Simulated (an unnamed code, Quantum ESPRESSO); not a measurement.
```json
{"subject": "ZnPt in the L10 ordering: electron–phonon coupling with Quantum ESPRESSO", "lattice_ang": [[2.8298, -0.0, 0.0], [-0.0, 2.8298, 0.0], [0.0, 0.0, 3.4868]], "atoms": [["Pt", 0.0, 1.0, 0.0], ["Zn", 0.5, 0.5, 0.5]], "method": "DFT PBEsol, scalar-relativistic, plane waves, PAW (and 1 further level or step)", "program": "unnamed code and Quantum ESPRESSO 7.5", "settings_of_one_run": "cutoff 420 eV, 6×6×4 k-mesh, cold occupations, smearing width 0.2 eV, 8×8×8 scattering mesh, electron occupations off, 2×2×2 q-mesh", "notes": "The structure was built from a prototype and need not be the compound’s stable phase. The program’s warnings: eigensolver not converged. The resistivity is not converged: the component that moves most changes by 95 % between the two finest meshes at 300 K. No spin–orbit coupling, which matters for Pt. The structure is a hand-built model. In the run quoted no mode is imaginary at the wavevectors of the 2×2×2 mesh; wavevectors off that mesh are interpolated. Only scattering by harmonic phonons counts; impurities, grain boundaries and thermal expansion are left out. The structure was built by hand as an ordered model, and its stability against other phases was not tested.", "results": {"run": "PBEsol, q 2×2×2, k 6×6×4, scattering 8×8×8 (cold smearing of 0.2 eV)", "coupling_constant_lambda": "0.142", "log_mean_phonon_energy_omega_log": "13.0 meV", "states_at_the_fermi_level": "0.191 states/eV/spin/cell", "resistivity_at_300_k": "4.50, 4.50, 2.57 μΩ cm (xx, yy, zz)", "drude_plasma_energy": "5.86, 5.86, 8.49 eV (xx, yy, zz)", "resistivity_times_mean_free_path": "16.3, 16.3, 8.28 × 10⁻¹⁶ Ω m² (xx, yy, zz)", "change_between_its_two_finest_scattering_meshes": "λ 280 %, resistivity at 300 K 95 %", "time_of_that_run": "27 s", "coupling_lambda_by_gaussian_sums_at_0p2_ev_quantum_espresso_gbrv_cutoff_707_ev_q_2x2x2_k_8x8x6": "0.264", "coupling_lambda_by_gaussian_sums_at_0p2_ev_quantum_espresso_gbrv_cutoff_408_ev_q_2x2x2_k_8x8x6": "0.265"}}
```

Measured cost of this study's runs, whether or not they are used above (PBEsol, ZnPt, 2 atoms), on shared hosts:

| program | run | k-mesh | cutoff | q-mesh | dense mesh | hardware | runs | wall time |
| --- | --- | --- | --- | --- | --- | --- | --- | --- |
| unnamed code | SCF | 6×6×6 | 420 eV | – | – | 4 threads of Arm Neoverse V2 | 1 | 0.47 s |
| unnamed code | cell relaxation | 8×8×6 | 420 eV | – | – | 4 threads of Arm Neoverse V2 | 1 | 2.9 s |
| unnamed code | cell relaxation | 10×10×8 | 420 eV | – | – | 4 threads of Arm Neoverse V2 | 2 | 2.6 to 3.6 s each |
| unnamed code | DFPT phonons and electron-phonon coupling | 6×6×4 | 420 eV | 2×2×2 | 8×8×8 | 4 threads of Arm Neoverse V2 | 1 | 27 s |

Each time is that of one step. Some steps read the files of earlier runs, which need not all be listed here.

[Logs are printed without paths, hosts, clocks, repeated set-up lines and the standing remarks that a program may print on its own settings, such as how far it seeks lower states.]

[Hosts, paths, dates, database ids (printed as entryN), source tags and the programs' standing remarks are cut or masked in the printed files.]
